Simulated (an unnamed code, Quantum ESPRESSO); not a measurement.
# Thickness dependence of honeycomb AlAs, part 4 of 8

What does each added layer of honeycomb AlAs bring in screening, and what does it do to the gap?

Quantum ESPRESSO 7.5; plane-wave DFT, PBE, GBRV ultrasoft pseudopotentials; geometry by the unnamed code with PAW datasets.

So far. Step 6 (Electrostatic potential, 1 layer): The slope in the vacuum is 0.100 eV/Å for an applied 0.10 V/Å, as it should be. Step 7 (Band structure, 1 layer: no field): Along this path the valence top lies at K and the conduction bottom at Γ.

### 9. Relaxation with the unnamed code, 2 layers

Level of this step: plane-wave DFT, PBE-D3(BJ), unnamed-code PAW (unnamed code).

System of this step: honeycomb AlAs, 2 layers, AA' stacking. The cell holds 4 atoms: 2 As and 2 Al. Cell: a = 4.070 Å, b = 4.070 Å, c = 21.300 Å, α = 90.0°, β = 90.0°, γ = 120.0°. It derives from AlAs. Vacuum lies along c.

The input, input.yaml:

```yaml
crystal:
  lattice:
    - [4.07, 0.0, 0.0]
    - [-2.035, 3.5247233934, 0.0]
    - [0.0, 0.0, 21.3]
  atoms:
    - { symbol: As, position: [0.6666666667, 0.3333333333, 0.3990610329] }
    - { symbol: Al, position: [0.3333333333, 0.6666666667, 0.4225352113] }
    - { symbol: As, position: [0.3333333333, 0.6666666667, 0.5774647887] }
    - { symbol: Al, position: [0.6666666667, 0.3333333333, 0.6009389671] }
kpoints:
  mp_grid: { grid: [6, 6, 1] }
hamiltonian:
  xc: pbe
  dispersion: d3bj
scf:
  occupations: { method: fermi_dirac, width: 0.05 }
  convergence: { dr2_threshold: 1.0e-08 }
efield:
  axis: 3
  dipole_correction: true
  ramp_position: 0.97
  ramp_width: 0.04
relax:
  f_tol: 0.01
  cell: { fix: [c, alpha, beta] }
output:
  write_potential: true
  write_density: true
  volumetric_format: npy
```

Started as:

```
$ dft run input.yaml --threads 2 --pin off --max-ram 4096MiB --backend cpu --events-out ev --progress --plain --runs-dir out
```

Numbers of over 12 decimals in the logs are rounded to 6 here.

The log of the run:

```text
[...]
Crystal: 4 atoms, lattice volume = 305.562 Å³
Basis set: ecut = 420 eV, 5951 PW (Γ), exchange–correlation on 60×60×288 points (8 copies of the dense FFT grid, shifted against one another)
Bands: 22, of which v1, the nominal top of the filled ones, is band 18 counted from 1 (17 counted from 0)
Symmetry: 6 space group operations
[...]
k-points: 7 of 36 (time reversal used)
[...]
SCF iter   1: F=—  HF=-10788.151236 eV  |F-HF|=—  |Δ(HF+E_count)|=         —  Δρ=2.24e-3  dr2=1.85e-1  ethr=1.77e-3  p=0.109 e·Å  D=6.48e-2 V/Å  ΔV_dip=-1.38 eV  dr2_dipole=7.19e-2  V_vac-E_F(+/−)=3.61/4.99 eV  ⟨swp⟩=7.6  Hψ=830  notcnv=0
[...]
SCF iter  10: F=-10788.119053 eV  HF=-10788.119053 eV  |F-HF|=4.46e-10  |Δ(HF+E_count)|=   4.92e-9  Δρ=2.97e-7  dr2=3.74e-10  ethr=2.78e-11  p=0.165 e·Å  D=9.79e-2 V/Å  ΔV_dip=-2.09 eV  dr2_dipole=5.36e-12  V_vac-E_F(+/−)=3.34/5.42 eV  ⟨swp⟩=8.1  Hψ=854  notcnv=0
SCF 1 converged in 10 iterations: F = -10788.119053 eV  dr2 = 3.74e-10
[...]
relax step   1: F+E_penalty+E_count = -10788.11905254 eV  Δ(F+E_penalty+E_count) = +0.000e0 eV  max|allowed force component| = 2.899e-1 eV/Å  Δτ_max = 0.0000 Å  P = -0.616 GPa  Ω = 305.562 Å³  fix = [c, alpha, beta]  reactions: c -0.741 GPa  (10 SCF iters, accepted)
Crystal: 4 atoms, lattice volume = 302.362 Å³
[...]
SCF iter   9: F=-10788.271982 eV  HF=-10788.271982 eV  |F-HF|=3.35e-9  |Δ(HF+E_count)|=   2.00e-7  Δρ=1.06e-6  dr2=5.66e-9  ethr=2.78e-11  p=0.169 e·Å  D=1.01e-1 V/Å  ΔV_dip=-2.15 eV  dr2_dipole=1.30e-10  V_vac-E_F(+/−)=3.33/5.48 eV  ⟨swp⟩=8.0  Hψ=1054  notcnv=0
SCF 2 converged in 9 iterations: F = -10788.271982 eV  dr2 = 5.66e-9
relax step   2: F+E_penalty+E_count = -10788.27198241 eV  Δ(F+E_penalty+E_count) = -1.529e-1 eV  max|allowed force component| = 3.732e-1 eV/Å  Δτ_max = 0.1949 Å  P = -0.217 GPa  Ω = 302.362 Å³  energy of the carried Pulay correction = +1.718e-4 eV  fix = [c, alpha, beta]  reactions: c -0.698 GPa  (9 SCF iters, accepted)
Crystal: 4 atoms, lattice volume = 304.456 Å³
[...]
SCF iter   9: F=-10788.365135 eV  HF=-10788.365135 eV  |F-HF|=1.23e-8  |Δ(HF+E_count)|=   1.54e-7  Δρ=1.34e-6  dr2=8.93e-9  ethr=2.78e-11  p=0.178 e·Å  D=1.06e-1 V/Å  ΔV_dip=-2.26 eV  dr2_dipole=1.77e-10  V_vac-E_F(+/−)=3.32/5.58 eV  ⟨swp⟩=8.0  Hψ=1097  notcnv=0
SCF 3 converged in 9 iterations: F = -10788.365135 eV  dr2 = 8.93e-9
relax step   3: F+E_penalty+E_count = -10788.36513518 eV  Δ(F+E_penalty+E_count) = -9.315e-2 eV  max|allowed force component| = 3.957e-1 eV/Å  Δτ_max = 0.1934 Å  P = -0.091 GPa  Ω = 304.456 Å³  energy of the carried Pulay correction = +5.917e-5 eV  fix = [c, alpha, beta]  reactions: c -0.254 GPa  (9 SCF iters, accepted)
[... from here on, the SCF cycles and remarks between the steps are left out ...]
relax step   4: F+E_penalty+E_count = -10788.17388246 eV  Δ(F+E_penalty+E_count) = +1.913e-1 eV  max|allowed force component| = 1.100e0 eV/Å  Δτ_max = 0.1950 Å  P = +1.798 GPa  Ω = 292.220 Å³  energy of the carried Pulay correction = +7.285e-4 eV  fix = [c, alpha, beta]  (9 SCF iters, rejected (line search))
relax step   5: F+E_penalty+E_count = -10788.39032718 eV  Δ(F+E_penalty+E_count) = -2.519e-2 eV  max|allowed force component| = 6.377e-1 eV/Å  Δτ_max = 0.0932 Å  P = -0.078 GPa  Ω = 307.133 Å³  energy of the carried Pulay correction = -8.370e-5 eV  fix = [c, alpha, beta]  reactions: c -0.068 GPa  (10 SCF iters, accepted)
relax step   6: F+E_penalty+E_count = -10788.48980970 eV  Δ(F+E_penalty+E_count) = -9.948e-2 eV  max|allowed force component| = 7.115e-1 eV/Å  Δτ_max = 0.0975 Å  P = -0.071 GPa  Ω = 308.980 Å³  energy of the carried Pulay correction = -1.816e-4 eV  fix = [c, alpha, beta]  reactions: c -0.310 GPa  (9 SCF iters, accepted)
relax step   7: F+E_penalty+E_count = -10788.66319302 eV  Δ(F+E_penalty+E_count) = -1.734e-1 eV  max|allowed force component| = 1.033e0 eV/Å  Δτ_max = 0.1463 Å  P = -0.163 GPa  Ω = 311.734 Å³  energy of the carried Pulay correction = -3.264e-4 eV  fix = [c, alpha, beta]  reactions: c -0.523 GPa  (9 SCF iters, accepted)
relax step   8: F+E_penalty+E_count = -10788.96529949 eV  Δ(F+E_penalty+E_count) = -3.021e-1 eV  max|allowed force component| = 1.245e0 eV/Å  Δτ_max = 0.1951 Å  P = -0.319 GPa  Ω = 314.374 Å³  energy of the carried Pulay correction = -4.640e-4 eV  fix = [c, alpha, beta]  reactions: c -0.499 GPa  (9 SCF iters, accepted)
relax step   9: F+E_penalty+E_count = -10789.24329057 eV  Δ(F+E_penalty+E_count) = -2.780e-1 eV  max|allowed force component| = 8.465e-1 eV/Å  Δτ_max = 0.1900 Å  P = -0.384 GPa  Ω = 315.760 Å³  energy of the carried Pulay correction = -5.357e-4 eV  fix = [c, alpha, beta]  reactions: c +0.058 GPa  (8 SCF iters, accepted)
relax step  10: F+E_penalty+E_count = -10789.45766253 eV  Δ(F+E_penalty+E_count) = -2.144e-1 eV  max|allowed force component| = 4.115e-1 eV/Å  Δτ_max = 0.1613 Å  P = -0.328 GPa  Ω = 301.867 Å³  energy of the carried Pulay correction = +1.985e-4 eV  fix = [c, alpha, beta]  reactions: c -0.294 GPa  (9 SCF iters, accepted)
relax step  11: F+E_penalty+E_count = -10789.49309718 eV  Δ(F+E_penalty+E_count) = -3.543e-2 eV  max|allowed force component| = 1.783e-1 eV/Å  Δτ_max = 0.0721 Å  P = -0.140 GPa  Ω = 294.329 Å³  energy of the carried Pulay correction = +6.111e-4 eV  fix = [c, alpha, beta]  reactions: c -0.370 GPa  (8 SCF iters, accepted)
relax step  12: F+E_penalty+E_count = -10789.49292273 eV  Δ(F+E_penalty+E_count) = +1.745e-4 eV  max|allowed force component| = 1.527e-1 eV/Å  Δτ_max = 0.0452 Å  P = +0.153 GPa  Ω = 295.665 Å³  energy of the carried Pulay correction = +5.373e-4 eV  fix = [c, alpha, beta]  (8 SCF iters, rejected (line search))
relax step  13: F+E_penalty+E_count = -10789.49750912 eV  Δ(F+E_penalty+E_count) = -4.412e-3 eV  max|allowed force component| = 1.893e-2 eV/Å  Δτ_max = 0.0226 Å  P = -0.010 GPa  Ω = 295.080 Å³  energy of the carried Pulay correction = +5.696e-4 eV  fix = [c, alpha, beta]  reactions: c -0.042 GPa  (8 SCF iters, accepted)
relax step  14: F+E_penalty+E_count = -10789.49755955 eV  Δ(F+E_penalty+E_count) = -5.043e-5 eV  max|allowed force component| = 4.582e-4 eV/Å  Δτ_max = 0.0028 Å  P = +0.000 GPa  Ω = 295.262 Å³  energy of the carried Pulay correction = +5.595e-4 eV  fix = [c, alpha, beta]  reactions: c -0.003 GPa  (7 SCF iters, accepted)
Basis set: ecut = 420 eV, 5783 PW (Γ), exchange–correlation on 54×54×288 points (8 copies of the dense FFT grid, shifted against one another)
[...]
SCF iter   5: F=-10789.497086 eV  HF=-10789.497086 eV  |F-HF|=8.91e-11  |Δ(HF+E_count)|=   1.12e-9  Δρ=3.45e-7  dr2=2.02e-10  ethr=2.78e-11  p=-0.000 e·Å  D=-8.57e-7 V/Å  ΔV_dip=0.00 eV  dr2_dipole=8.97e-12  V_vac-E_F(+/−)=4.71/4.71 eV  ⟨swp⟩=7.0  Hψ=868  notcnv=0
SCF 15 converged in 5 iterations: F = -10789.497086 eV  dr2 = 2.02e-10
relax step  15: F+E_penalty+E_count = -10789.49708622 eV  Δ(F+E_penalty+E_count) = +4.733e-4 eV  max|allowed force component| = 3.285e-4 eV/Å  Δτ_max = 0.0000 Å  P = -0.002 GPa  Ω = 295.262 Å³  fix = [c, alpha, beta]  reactions: c -0.003 GPa  stress off target by 9.84e-4 GPa on what of the cell is left free  SCF on the basis re-selected at this cell (its energy is not comparable with the rows above)  (5 SCF iters)
[...]
SCF converged after 5 iterations
Free energy (F): -10789.497086 eV
[...]
Internal energy: -10789.497086 eV  (E = F + TS)
E sigma→0 (E₀):  -10789.497086 eV
Entropy (-TS):   -0.000001 eV (-0.000 meV/atom)
Fermi energy:    -1.124140 eV
Dipole field:    D = -0.000004 V/Å  (p = -0.000007 e·Å, saw-weighted, corrected)
Work function:   Φ+ = 4.7083 eV   Φ− = 4.7082 eV
[...]
--- Forces (eV/Å), atoms counted from 1 ---
  atom   1  As    -0.00000000     0.00000000     0.00009600
  atom   2  Al     0.00000000    -0.00000000     0.00032900
  atom   3  As     0.00000000    -0.00000000    -0.00021359
  atom   4  Al     0.00000000     0.00000000    -0.00020945
  max |Σ_I F_I| component: 1.96e-6 eV/Å
--- Stress (GPa, compression-positive) ---
       -0.000984       0.000000      -0.000000
        0.000000      -0.000984      -0.000000
       -0.000000      -0.000000      -0.003311
  P = ⅓ Tr σ = -0.0018 GPa (-0.018 kbar)
--- Band table (eV; the first three rows and the last of 7) ---
  k-point 0: bands = [... 14 lower, -2.7548, -2.6097, -1.7460, -1.7460, -0.3020, 0.9520, 2.2636, 2.2636]
  k-point 1: bands = [... 14 lower, -3.2280, -3.1914, -2.3978, -2.0141, 0.6440, 1.8240, 2.1605, 2.6278]
  k-point 2: bands = [... 14 lower, -4.4045, -3.8030, -2.4970, -2.4752, -0.0982, 1.0631, 2.0301, 2.8293]
  k-point 6: bands = [... 14 lower, -5.8860, -4.2947, -3.3149, -3.3149, 1.1955, 2.0499, 2.0500, 4.5362]
--- Relaxed structure (14 steps of the walk, 12 accepted, 1 SCFs on fresh bases) ---
[...]
cell:  # Å, volume = 295.2625 Å³
    - [4.000820, 0, 0]
    - [-2.000410, 3.464812, 0]
    - [0, 0, 21.3]
  atoms:
    - { symbol: As, position: [0.666667, 0.333333, 0.417995] }
    - { symbol: Al, position: [0.333333, 0.666667, 0.458169] }
    - { symbol: As, position: [0.333333, 0.666667, 0.582006] }
    - { symbol: Al, position: [0.666667, 0.333333, 0.541831] }
```

Elapsed: 35 s, on 2 threads of Arm Neoverse V1, shared host; peak memory 0.46 GiB.

The steps of the relaxation:

```tsv
step	energy less that of the first step (eV)	largest force component (eV/Å)	pressure (GPa)	volume (Å³)
1	0.0000	0.2899	-0.62	305.56
2	-0.1529	0.3732	-0.22	302.36
3	-0.2461	0.3957	-0.09	304.46
4	-0.0548	1.0997	1.80	292.22
5	-0.2713	0.6377	-0.08	307.13
6	-0.3708	0.7115	-0.07	308.98
7	-0.5441	1.0331	-0.16	311.73
8	-0.8462	1.2455	-0.32	314.37
9	-1.1242	0.8465	-0.38	315.76
10	-1.3386	0.4115	-0.33	301.87
11	-1.3740	0.1783	-0.14	294.33
12	-1.3739	0.1527	0.15	295.67
13	-1.3785	0.0189	-0.01	295.08
14	-1.3785	0.0005	0.00	295.26
15*	-1.3780	0.0003	0.00	295.26
```

Relaxation steps marked * repeat the geometry before them on a plane-wave basis chosen anew for their cell, so energy and pressure can jump there. Relaxation steps 4, 12 were tried and not accepted.

```tsv
cell as run	before	after	change
a (Å)	4.070	4.001	-1.7 %
b (Å)	4.070	4.001	-1.7 %
```

The atoms that moved most (Å, along periodic axes as changes of fractional coordinates times the final cell, across vacuum about the mean position):

```tsv
atom	dx	dy	dz	length
Al4	0.000	0.000	-1.259	1.259
Al2	0.000	0.000	0.759	0.759
As1	0.000	0.000	0.403	0.403
As3	0.000	0.000	0.097	0.097
```

Final coordinates:

```xyz
4
Lattice="4.0008 0.0000 0.0000 -2.0004 3.4648 0.0000 0.0000 0.0000 21.3000" Properties=species:S:1:pos:R:3
As    2.0004    1.1549    8.9033
Al    0.0000    2.3099    9.7590
As    0.0000    2.3099   12.3967
Al    2.0004    1.1549   11.5410
```

Read from the output:

| Item | Value |
| --- | --- |
| free energy | -10789.4971 eV |
| Fermi energy | -1.124 eV |
| gap by band count | 1.264 eV |
| dipole along the normal | -6.81e-6 e·Å |
| vacuum level at the upper face over a Fermi level inside the gap | 4.708 eV |
| vacuum level at the lower face over a Fermi level inside the gap | 4.708 eV |

### 10. SCF with pw.x, 2 layers: no field

Level of this step: plane-wave DFT, PBE, GBRV ultrasoft pseudopotentials (Quantum ESPRESSO 7.5).

The input, n2.f0.in:

```
&control
  prefix = 'n2.f0'
  outdir = './out'
  pseudo_dir = './pseudo'
  calculation = 'scf'
  tprnfor = .true.
  tefield = .true.
  dipfield = .true.
/
&system
  ibrav = 0
  nat = 4
  ntyp = 2
  ecutwfc = 40
  ecutrho = 200
  occupations = 'smearing'
  smearing = 'fd'
  degauss = 0.004
  edir = 3
  emaxpos = 0.97
  eopreg = 0.04
  eamp = 0.0
  nbnd = 12
/
&electrons
  conv_thr = 1e-09
  mixing_beta = 0.4
  electron_maxstep = 120
  mixing_mode = 'plain'
/
ATOMIC_SPECIES
  As  74.9216  as_pbe_v1.uspp.F.UPF
  Al  26.9815  al_pbe_v1.uspp.F.UPF
CELL_PARAMETERS angstrom
  4.00081986397718 0.00000000000000 0.00000000000000
  -2.00040993198859 3.46481163816964 -0.00000000000000
  0.00000000000000 -0.00000000000000 21.30000000000000
ATOMIC_POSITIONS crystal
  As  0.666666666667 0.333333333333 0.417994791807
  Al  0.333333333333 0.666666666667 0.458169011528
  As  0.333333333333 0.666666666667 0.582005571422
  Al  0.666666666667 0.333333333333 0.541830625244
K_POINTS automatic
  6 6 1 0 0 0
```

Started as:

```
$ OMP_NUM_THREADS=1 mpirun -n 2 pw.x -nk 2 -in n2.f0.in > n2.f0.out
```

The log of the run:

```text
[banner, memory and clock lines left out]
Program PWSCF v.7.5 starts
[...]
number of electrons       =        16.00
     number of Kohn-Sham states=           12
     kinetic-energy cutoff     =      40.0000  Ry
     charge density cutoff     =     200.0000  Ry
[...]
number of k points=    20  Fermi-Dirac smearing, width (Ry)=  0.0040
[...]
Dense  grid:    94993 G-vectors     FFT dimensions: (  36,  36, 192)
[...]
negative rho (up, down):  2.194E-04 0.000E+00
[...]
Starting wfcs are   16 randomized atomic wfcs
[...]
negative rho (up, down):  2.692E-04 0.000E+00
[...]
estimated scf accuracy    <       0.12154152 Ry
[...]
negative rho (up, down):  3.188E-04 0.000E+00
[...]
estimated scf accuracy    <       0.02183324 Ry
[...]
negative rho (up, down):  3.499E-04 0.000E+00
[...]
estimated scf accuracy    <       0.00206569 Ry
[...]
negative rho (up, down):  3.575E-04 0.000E+00
[...]
estimated scf accuracy    <       0.00006290 Ry
[...]
negative rho (up, down):  3.623E-04 0.000E+00
[...]
estimated scf accuracy    <       0.00007743 Ry
[...]
negative rho (up, down):  3.656E-04 0.000E+00
[...]
estimated scf accuracy    <       0.00001584 Ry
[...]
negative rho (up, down):  3.655E-04 0.000E+00
[...]
estimated scf accuracy    <       0.00000115 Ry
[...]
negative rho (up, down):  3.673E-04 0.000E+00
[...]
estimated scf accuracy    <       0.00000048 Ry
[...]
negative rho (up, down):  3.679E-04 0.000E+00
[...]
estimated scf accuracy    <       0.00000009 Ry
[...]
negative rho (up, down):  3.685E-04 0.000E+00
[...]
estimated scf accuracy    <          9.4E-09 Ry
[...]
negative rho (up, down):  3.689E-04 0.000E+00
[...]
Total length         38.6411 bohr
[...]
estimated scf accuracy    <          1.1E-09 Ry
[...]
negative rho (up, down):  3.694E-04 0.000E+00
[...]
Computed dipole along edir(3) :
        Dipole               -0.0000 Ry au,         -0.0000 Debye
        Dipole field         -0.0000 Ry au,
        Potential amp.        0.0000 Ry
        Total length         38.6411 bohr
[...]
the Fermi energy is    -1.5811 ev
!    total energy              =     -94.05461874 Ry
     estimated scf accuracy    <          2.6E-11 Ry
     smearing contrib. (-TS)   =      -0.00000015 Ry
     internal energy E=F+TS    =     -94.05461859 Ry
[...]
one-electron contribution =    -229.29301636 Ry
     hartree contribution      =     117.77570611 Ry
     xc contribution           =     -71.73375133 Ry
     ewald contribution        =      89.19644299 Ry
     electric field correction =       0.00000000 Ry
     convergence has been achieved in  12 iterations
     negative rho (up, down):  3.694E-04 0.000E+00
[...]
Total force =     0.008220     Total SCF correction =     0.000008
[...]
```

Read from the output:

```
free energy                          : -1279.6783 eV
Fermi energy                         : -1.581 eV
dipole along the normal              : 0 e·Å
valence top, on the run's zero       : -2.193 eV
conduction bottom, on the run's zero : -0.9473 eV
gap by band count                    : 1.246 eV
```

### 11. Potential by pp.x, 2 layers

The input, n2.f0.pot.in:

```
&inputpp
  prefix = 'n2.f0'
  outdir = './out'
  filplot = 'n2.f0.pot.dat'
  plot_num = 11
/
```

Started as:

```
$ OMP_NUM_THREADS=1 mpirun -n 2 pp.x -in n2.f0.pot.in > n2.f0.pot.out
```

Numbers from this step:

| Item | Value |
| --- | --- |
| slope of the potential above | 7.47e-5 eV/Å |
| upper vacuum line continued to the top atoms, over the valence top | 5.315 eV |
| slope of the potential below | -4.46e-5 eV/Å |
| lower vacuum line continued to the bottom atoms, over the valence top | 5.315 eV |
| vacuum level at the upper face over the valence top of the mesh | 5.315 eV |
| vacuum level at the lower face over the valence top of the mesh | 5.315 eV |

### 12. SCF with pw.x, 2 layers: field 0.1 V/Å

n2.f1.in, as its differences from the input of step 10:

```diff
@@ -1,3 +1,3 @@
 &control
-  prefix = 'n2.f0'
+  prefix = 'n2.f1'
   outdir = './out'
@@ -21,3 +21,3 @@
   eopreg = 0.04
-  eamp = 0.0
+  eamp = 0.00194469
   nbnd = 12
@@ -29,2 +29,3 @@
   mixing_mode = 'plain'
+  startingpot = 'file'
 /
```

Started as:

```
$ cp -r out/n2.f0.save out/n2.f1.save
$ OMP_NUM_THREADS=1 mpirun -n 2 pw.x -nk 2 -in n2.f1.in > n2.f1.out
```

The log of the run:

```text
[banner, memory and clock lines left out]
Program PWSCF v.7.5 starts
[...]
number of electrons       =        16.00
     number of Kohn-Sham states=           12
     kinetic-energy cutoff     =      40.0000  Ry
     charge density cutoff     =     200.0000  Ry
[...]
number of k points=    20  Fermi-Dirac smearing, width (Ry)=  0.0040
[...]
Dense  grid:    94993 G-vectors     FFT dimensions: (  36,  36, 192)
[...]
The initial density is read from file :
[...]
negative rho (up, down):  3.694E-04 0.000E+00
[...]
Starting wfcs are   16 randomized atomic wfcs
[...]
negative rho (up, down):  3.686E-04 0.000E+00
[...]
estimated scf accuracy    <       0.01070960 Ry
[...]
negative rho (up, down):  3.687E-04 0.000E+00
[...]
estimated scf accuracy    <       0.07296866 Ry
[...]
negative rho (up, down):  3.688E-04 0.000E+00
[...]
estimated scf accuracy    <       0.00004054 Ry
[...]
negative rho (up, down):  3.688E-04 0.000E+00
[...]
estimated scf accuracy    <       0.00002479 Ry
[...]
negative rho (up, down):  3.690E-04 0.000E+00
[...]
estimated scf accuracy    <       0.00000016 Ry
[...]
negative rho (up, down):  3.692E-04 0.000E+00
[...]
estimated scf accuracy    <       0.00000041 Ry
[...]
negative rho (up, down):  3.692E-04 0.000E+00
[...]
estimated scf accuracy    <       0.00000004 Ry
[...]
negative rho (up, down):  3.692E-04 0.000E+00
[...]
estimated scf accuracy    <          2.8E-09 Ry
[...]
negative rho (up, down):  3.691E-04 0.000E+00
[...]
Computed dipole along edir(3) :
        Dipole                0.0837 Ry au,          0.2127 Debye
        Dipole field          0.0005 Ry au,
        E field amplitude [Ha a.u.]:  1.9447E-03
        Potential amp.        0.1095 Ry
        Total length         38.6411 bohr
[...]
the Fermi energy is    -1.5661 ev
!    total energy              =     -94.05478146 Ry
     estimated scf accuracy    <          1.5E-10 Ry
     smearing contrib. (-TS)   =      -0.00000015 Ry
     internal energy E=F+TS    =     -94.05478132 Ry
[...]
one-electron contribution =    -229.29231243 Ry
     hartree contribution      =     117.77507785 Ry
     xc contribution           =     -71.73370846 Ry
     ewald contribution        =      89.19644299 Ry
     electric field correction =      -0.00028126 Ry
     convergence has been achieved in   9 iterations
     negative rho (up, down):  3.691E-04 0.000E+00
[...]
Total force =     0.008309     Total SCF correction =     0.000004
[...]
```

This step gave:

* free energy: -1279.6805 eV
* Fermi energy: -1.566 eV
* dipole along the normal: 0.04428 e·Å
* valence top, on the run's zero: -2.178 eV
* conduction bottom, on the run's zero: -0.9323 eV

### 13. Potential by pp.x, 2 layers

The input, n2.f1.pot.in:

```
&inputpp
  prefix = 'n2.f1'
  outdir = './out'
  filplot = 'n2.f1.pot.dat'
  plot_num = 11
/
```

Started as:

```
$ OMP_NUM_THREADS=1 mpirun -n 2 pp.x -in n2.f1.pot.in > n2.f1.pot.out
```

Read from the output:

```
slope of the potential above                                          : 0.1001 eV/Å
upper vacuum line continued to the top atoms, over the valence top    : 5.201 eV
slope of the potential below                                          : 0.09995 eV/Å
lower vacuum line continued to the bottom atoms, over the valence top : 5.430 eV
```

The slope in the vacuum is 0.100 eV/Å for an applied 0.10 V/Å, as it should be.

[end of part 4 of 8]

[Logs are printed without paths, hosts, clocks, repeated set-up lines and the standing remarks that a program may print on its own settings, such as how far it seeks lower states.]

[Hosts, paths, dates, database ids (printed as entryN), source tags and the programs' standing remarks are cut or masked in the printed files.]

[Maps of the electrostatic potential energy from the unnamed code leave out the sawtooth potential of an applied field or a dipole correction, so their vacuum need not be flat; planar profiles and work functions include it.]
